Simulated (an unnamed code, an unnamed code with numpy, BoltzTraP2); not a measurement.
# Band extrema and thermoelectric coefficients of MgI2 (invented, fluorite type), part 2 of 2

How do electrons and holes move in MgI2 (invented, fluorite type)? Find the band edges, their curvature and the transport coefficients against doping.

unnamed code; DFT PBE, scalar-relativistic, plane waves, PAW.

So far, gap on the ground-state mesh (eV): step 2 (a first look on a coarse mesh) 0.360; step 5 (relaxing the structure, k-mesh 8×8×8) 0.597; step 6 (tighter thresholds) 0.596; step 7 (bands over the whole zone) 0.596; step 8 (curvature at the band edges) 0.596.

**9. Boltzmann transport at constant relaxation time**

The bands are interpolated by star functions and summed on a fine mesh. With rigid bands and one relaxation time τ, the Seebeck coefficient is free of τ and the conductivities scale with it.

This step: DFT PBE, scalar-relativistic, plane waves, PAW (unnamed code with numpy post-processing).

Numbers from this step:

- hole density-of-states mass at 300 K: 2.17 m_e, all valleys
- electron density-of-states mass at 300 K: 0.163 m_e, all valleys; rough where light
- gap used: 0.5958 eV

Rigid bands, constant relaxation time; rows that the mesh does not resolve are left out; x, y and z agree. Transport, by row, the first 40 of 47 rows:

```
T (K)  doping (cm^-3, + holes)  mu - E_VBM (eV)  S x (uV/K)  sigma/tau x (1/(Ω m s))  kappa_e/tau x (W/(m K s))  S² sigma/tau x (W/(m K² s))  R_H, B along z (cm³/C)  Lorenz number (1e-8 V²/K²)  conductivity mass (m_e)  minority/majority carriers  mean S with tau ~ 1/DOS (uV/K)
  300                 -1.00e21            1.272       -39.6                  5.38e19                    3.91e14                      8.42e10                -0.00543                        2.42                    0.524                    3.40e-23                            -9.6
  300                 -3.00e20             1.13       -48.6                  2.18e19                    1.76e14                      5.14e10                 -0.0199                        2.69                    0.389                    2.80e-20                            64.6
  300                 -1.00e20           0.9648       -28.9                  1.04e19                    7.64e13                       8.67e9                 -0.0608                        2.45                    0.271                    5.00e-17                            -3.5
  300                 -3.00e19           0.7835       -55.1                  3.95e18                    2.74e13                      1.20e10                  -0.207                        2.31                    0.214                    1.80e-13                           -26.9
  300                 -1.00e19           0.6878      -101.8                  1.48e18                    9.49e12                      1.54e10                  -0.624                        2.13                     0.19                    2.20e-11                           -58.8
  300                 -1.00e18           0.5881      -262.6                  1.61e17                    9.12e11                      1.11e10                   -6.24                        1.88                    0.175                     1.10e-8                          -214.5
  300                 -1.00e17           0.5239      -456.4                  1.63e16                    8.99e10                       3.40e9                   -62.4                        1.84                    0.173                     1.30e-6                          -405.8
  300                  1.00e17           0.1729       800.8                  4.51e15                    2.50e10                       2.89e9                    29.9                        1.85                    0.625                     1.30e-6                           753.9
  300                  1.00e18           0.1132       602.5                  4.51e16                    2.50e11                      1.64e10                    2.99                        1.85                    0.625                     1.30e-8                           556.2
  300                  3.00e18           0.0846         508                  1.35e17                    7.50e11                      3.49e10                   0.996                        1.85                    0.625                     1.40e-9                           461.9
  300                  1.00e19           0.0528       404.8                  4.51e17                    2.51e12                      7.40e10                   0.298                        1.85                    0.624                    1.20e-10                           359.4
  300                  3.00e19           0.0223       311.6                  1.36e18                    7.60e12                      1.32e11                  0.0992                        1.87                    0.623                    1.30e-11                             268
  300                  1.00e20          -0.0161       212.9                  4.55e18                    2.62e13                      2.06e11                  0.0296                        1.92                    0.619                    8.60e-13                           173.2
  300                  3.00e20          -0.0644         132                  1.37e19                    8.48e13                      2.39e11                 0.00965                        2.06                    0.615                    4.40e-14                            96.2
  300                  1.00e21          -0.1553        66.8                  4.48e19                    2.97e14                      2.00e11                 0.00265                        2.21                    0.629                    4.00e-16                            40.4
  600                 -1.00e21            1.259       -74.1                  5.28e19                    7.48e14                      2.90e11                -0.00543                        2.36                    0.534                    6.30e-12                               7
  600                 -3.00e20            1.099       -86.5                  2.12e19                    3.74e14                      1.59e11                 -0.0204                        2.94                    0.399                    4.60e-10                            57.3
  600                 -1.00e20           0.9415       -71.2                  9.92e18                    1.65e14                      5.03e10                 -0.0624                        2.78                    0.284                     3.00e-8                            -4.1
  600                 -3.00e19           0.7669      -107.6                  3.76e18                    5.02e13                      4.35e10                  -0.209                        2.23                    0.225                     2.90e-6                           -54.5
  600                 -1.00e19           0.6604      -174.4                  1.38e18                    1.67e13                      4.19e10                  -0.629                        2.02                    0.204                     6.80e-5                            -117
  600                 -3.00e18           0.5777      -265.3                  4.32e17                    5.14e12                      3.04e10                    -2.1                        1.98                    0.196                      0.0011                          -206.8
  600                 -1.00e18           0.5151      -350.9                  1.48e17                    2.28e12                      1.82e10                   -6.19                        2.57                    0.193                       0.011                          -296.1
  600                 -1.00e17           0.4204      -347.9                  2.81e16                    3.72e12                       3.40e9                   -28.7                        22.1                        -                        0.41                          -444.3
  600                  1.00e17           0.3746        21.1                  1.80e16                    5.55e12                      8040000                   -26.6                        51.4                        -                        0.41                          -503.9
  600                  1.00e18           0.2825       635.1                  4.70e16                    2.56e12                      1.90e10                    1.81                        9.06                    0.606                       0.012                          -223.3
  600                  3.00e18           0.2261       588.3                  1.35e17                    2.15e12                      4.67e10                   0.888                        2.66                    0.627                      0.0013                           313.1
  600                  1.00e19           0.1634       490.5                  4.48e17                    4.99e12                      1.08e11                   0.277                        1.86                    0.629                     1.20e-4                           418.7
  600                  3.00e19           0.1051       396.8                  1.34e18                    1.44e13                      2.11e11                  0.0924                        1.79                     0.63                     1.30e-5                           347.1
  600                  1.00e20           0.0379       295.1                  4.47e18                    4.83e13                      3.89e11                  0.0275                         1.8                    0.631                     1.10e-6                           248.9
  600                  3.00e20           -0.033       205.8                  1.33e19                    1.48e14                      5.64e11                 0.00897                        1.85                    0.634                     8.90e-8                           162.2
  600                  1.00e21          -0.1404       118.7                  4.30e19                    5.16e14                      6.05e11                 0.00245                           2                    0.656                     3.40e-9                            82.7
  900                 -1.00e21            1.238      -100.8                  5.11e19                    1.04e15                      5.20e11                -0.00548                        2.27                    0.551                     5.30e-8                            27.9
  900                 -3.00e20            1.057      -122.4                  2.02e19                    5.42e14                      3.03e11                  -0.021                        2.97                    0.418                     1.80e-6                            36.5
  900                 -1.00e20           0.8969      -124.2                  9.09e18                    2.51e14                      1.40e11                 -0.0653                        3.07                     0.31                     4.30e-5                           -18.9
  900                 -3.00e19           0.7304      -165.2                  3.40e18                    8.11e13                      9.29e10                  -0.216                        2.65                    0.249                      0.0012                           -85.7
  900                 -1.00e19           0.6128      -230.1                  1.26e18                    3.49e13                      6.68e10                  -0.629                        3.07                    0.227                       0.017                          -160.8
  900                 -3.00e18           0.5185      -261.9                  4.79e17                    3.53e13                      3.29e10                   -1.62                        8.19                        -                        0.16                          -242.8
  900                 -1.00e18           0.4719      -203.9                  3.06e17                    4.78e13                      1.27e10                   -2.26                        17.3                        -                        0.51                          -286.9
  900                 -1.00e17           0.4478      -127.5                  2.56e17                    5.56e13                       4.17e9                   -2.37                        24.1                        -                        0.93                          -308.8
  900                  1.00e17           0.4424      -105.2                  2.48e17                    5.72e13                       2.74e9                   -2.36                        25.6                        -                        0.93                          -313.6
```

Mean of the diagonal. Seebeck coefficient against p-type doping:

| p-type doping (cm^-3) | 300 K (μV/K) | 600 K (μV/K) | 900 K (μV/K) |
| --- | --- | --- | --- |
| 1.0e17 | 801 | 21.1 | -105 |
| 1.0e18 | 602 | 635 | 12.8 |
| 3.0e18 | 508 | 588 | 262 |
| 1.0e19 | 405 | 490 | 476 |
| 3.0e19 | 312 | 397 | 441 |
| 1.0e20 | 213 | 295 | 346 |
| 3.0e20 | 132 | 206 | 255 |
| 1.0e21 | 66.8 | 119 | 162 |

Density of states against energy, zero at the valence-band maximum; read off at these points:

```
energy (eV)  density of states (states/eV/cell)
      -1.50                                2.37
      -1.40                                2.55
      -1.30                                2.58
      -1.20                                2.57
      -1.16                                3.01
      -1.10                                3.22
      -1.00                                3.27
      -0.90                                3.29
      -0.80                                3.39
      -0.70                                3.42
      -0.60                                3.13
      -0.50                                2.86
      -0.40                                1.96
      -0.30                                1.37
      -0.20                                1.34
      -0.10                               0.752
       0.00                               0.059
       0.10                                   0
       0.20                                   0
       0.30                                   0
       0.40                                   0
       0.50                                   0
       0.60                             0.00200
       0.70                              0.0240
       0.80                               0.031
       0.90                               0.044
       1.00                               0.057
       1.10                               0.206
       1.20                               0.533
       1.30                               0.781
       1.40                                1.08
       1.50                                1.22
       1.60                                1.40
       1.70                                1.41
       1.80                                1.60
       1.90                                2.00
       1.96                                2.34
       2.00                                2.26
```

The hot, lightly doped rows show conduction by both carriers. Its onset is set by the gap, which a semilocal level does not get right.

Settings: bands on 14×14×14 points, 692 star functions (5 a point), sums on 90×90×90; no shift of the gap.

The thermal density-of-states mass of electrons, 0.16 mₑ, agrees with 0.16 mₑ from the curvature and the valley count.

**10. BoltzTraP2**

A public code on the same bands checks the own sums.

This step: DFT PBE, scalar-relativistic, plane waves, PAW; rigid bands, constant relaxation time (BoltzTraP2 26.3.1).

On the command line:

```sh
btp2 -vv -n 2 interpolate -m 5 -e -0.1 -E 0.1 boltztrap.boltztrap
btp2 -vv -n 2 integrate interpolation.bt2 300:1000:300
```

Run time: 4.1 s. Hardware: 2 threads of Arm Neoverse V2, shared host; peak memory 0.47 GiB; 4.4 s of CPU time.

Resolved: 1.6 or more steps of the interpolation mesh to the thermal or Fermi wavevector, and some 400 points in the thermal shell; interpolated between the rows of .condtens and .halltens to the stated doping; x, y and z agree. Transport, by row:

| T (K) | doping (cm^-3, + holes) | mu - E_VBM (eV) | S x (uV/K) | sigma/tau x (1/(Ω m s)) | kappa_e/tau x (W/(m K s)) | R_H xyz, B along z (cm³/C) | resolved by the mesh |
| --- | --- | --- | --- | --- | --- | --- | --- |
| 300 | -1.00e21 | 1.273 | -43.5 | 5.45e19 | 3.74e14 | -0.00539 | yes |
| 300 | -3.00e20 | 1.129 | -55.6 | 2.19e19 | 1.71e14 | -0.0197 | no |
| 300 | -1.00e20 | 0.9661 | -32.9 | 9.85e18 | 8.15e13 | -0.0643 | no |
| 300 | -3.00e19 | 0.7829 | -56.4 | 4.15e18 | 2.44e13 | -0.196 | no |
| 300 | -1.00e19 | 0.6865 | -95.4 | 1.54e18 | 8.98e12 | -0.605 | no |
| 300 | -1.00e18 | 0.5881 | -261.1 | 1.66e17 | 9.44e11 | -6.05 | no |
| 300 | 1.00e18 | 0.1131 | 598.7 | 4.66e16 | 2.54e11 | 2.89 | yes |
| 300 | 1.00e19 | 0.0526 | 401.1 | 4.66e17 | 2.56e12 | 0.29 | yes |
| 300 | 3.00e19 | 0.0223 | 308.1 | 1.39e18 | 7.76e12 | 0.0972 | yes |
| 300 | 1.00e20 | -0.0158 | 210.6 | 4.57e18 | 2.66e13 | 0.0297 | yes |
| 300 | 3.00e20 | -0.0638 | 132.1 | 1.36e19 | 8.45e13 | 0.00981 | no |
| 300 | 1.00e21 | -0.1553 | 67.1 | 4.47e19 | 2.95e14 | 0.00265 | yes |
| 600 | -1.00e21 | 1.259 | -75.1 | 5.26e19 | 7.48e14 | -0.00545 | yes |
| 600 | -3.00e20 | 1.099 | -85.1 | 2.13e19 | 3.73e14 | -0.0204 | yes |
| 600 | -1.00e20 | 0.9419 | -73.2 | 9.86e18 | 1.66e14 | -0.0627 | yes |
| 600 | -3.00e19 | 0.7662 | -106.6 | 3.74e18 | 4.99e13 | -0.21 | no |
| 600 | -1.00e19 | 0.6595 | -173 | 1.38e18 | 1.66e13 | -0.63 | no |
| 600 | -1.00e18 | 0.5146 | -349.8 | 1.49e17 | 2.28e12 | -6.13 | no |
| 600 | 1.00e18 | 0.2827 | 631.6 | 4.72e16 | 2.60e12 | 1.76 | yes |
| 600 | 1.00e19 | 0.1637 | 489.4 | 4.48e17 | 5.01e12 | 0.277 | yes |
| 600 | 3.00e19 | 0.1054 | 395.9 | 1.34e18 | 1.45e13 | 0.0926 | yes |
| 600 | 1.00e20 | 0.0382 | 294.4 | 4.46e18 | 4.84e13 | 0.0277 | yes |
| 600 | 3.00e20 | -0.0325 | 205.5 | 1.33e19 | 1.48e14 | 0.00902 | yes |
| 600 | 1.00e21 | -0.1404 | 118.5 | 4.28e19 | 5.15e14 | 0.00246 | yes |
| 900 | -1.00e21 | 1.238 | -101 | 5.10e19 | 1.05e15 | -0.00549 | yes |
| 900 | -3.00e20 | 1.057 | -122 | 2.03e19 | 5.40e14 | -0.021 | yes |
| 900 | -1.00e20 | 0.8968 | -125.2 | 9.06e18 | 2.51e14 | -0.0655 | yes |
| 900 | -3.00e19 | 0.7298 | -164.7 | 3.38e18 | 8.14e13 | -0.217 | no |
| 900 | -1.00e19 | 0.6121 | -229 | 1.26e18 | 3.50e13 | -0.631 | yes |
| 900 | -1.00e18 | 0.4718 | -203.1 | 3.09e17 | 4.77e13 | -2.25 | no |
| 900 | 1.00e18 | 0.4183 | 14.4 | 2.27e17 | 6.25e13 | -2.03 | no |
| 900 | 1.00e19 | 0.2943 | 473.8 | 4.68e17 | 3.66e13 | 0.109 | yes |
| 900 | 3.00e19 | 0.2094 | 440 | 1.30e18 | 3.18e13 | 0.0788 | yes |
| 900 | 1.00e20 | 0.1123 | 345.1 | 4.28e18 | 7.40e13 | 0.0252 | yes |
| 900 | 3.00e20 | 0.016 | 254.5 | 1.27e19 | 2.17e14 | 0.00824 | yes |
| 900 | 1.00e21 | -0.1142 | 162.3 | 4.10e19 | 7.51e14 | 0.00226 | yes |

Where its mesh resolves the carriers it lies within 4 µV/K of the own sums, in the mean over directions.

**11. Summary of results**

* gap: 0.596 eV, indirect
* valence-band maximum: X
* conduction-band minimum: Γ
* electron masses (mₑ): 0.159, 0.159, 0.159
* hole masses (mₑ): 0.246, 2.1, 2.1
* hole valleys: 3
* Seebeck coefficient at 300 K, n-type 1e19 cm⁻³ (x, y, z): -102, -102, -102 µV/K
* Seebeck coefficient at 300 K, p-type 1e19 cm⁻³ (x, y, z): 405, 405, 405 µV/K

MgI2 (invented, fluorite type) has an indirect gap of 0.60 eV at this level, from X to Γ, with conductivity masses of 0.16 mₑ (from the curvature) for electrons and 0.60 mₑ for holes. The conduction valley is nearly isotropic. At 1e20 cm⁻³ and 300 K the power factor over τ is larger for holes, by a factor of 24; equal relaxation times are assumed, which favours heavy bands. At low doping and high temperature, carriers excited across this gap cut the Seebeck coefficient and raise the Lorenz number. BoltzTraP2 and the finer own interpolation differ by 1 µV/K in the median over 24 shared points, 4 at most. Between 1e17 and 1e18 cm⁻³ the Seebeck coefficient of holes falls by 198 µV/K, the (k/e) ln 10 = 198 µV/K a decade of a non-degenerate gas. Semilocal functionals usually give gaps that are too small, and light masses that are too light along with them. Spin–orbit coupling is left out, which can shift and split bands of the heavier elements. The structure was built on a prototype and is not known to exist; its stability against other structures was not tested. A zone-centre mode is imaginary: this structure is unstable and would distort. An elastic constant combination is negative: this structure is mechanically unstable.

[Launcher and loader lines and one remark on files are left out of these logs.]

[Logs are printed without paths, hosts, clocks, repeated set-up lines and the standing remarks that a program may print on its own settings, such as how far it seeks lower states.]

[Hosts, paths, dates, database ids (printed as entryN), source tags and the programs' standing remarks are cut or masked in the printed files.]
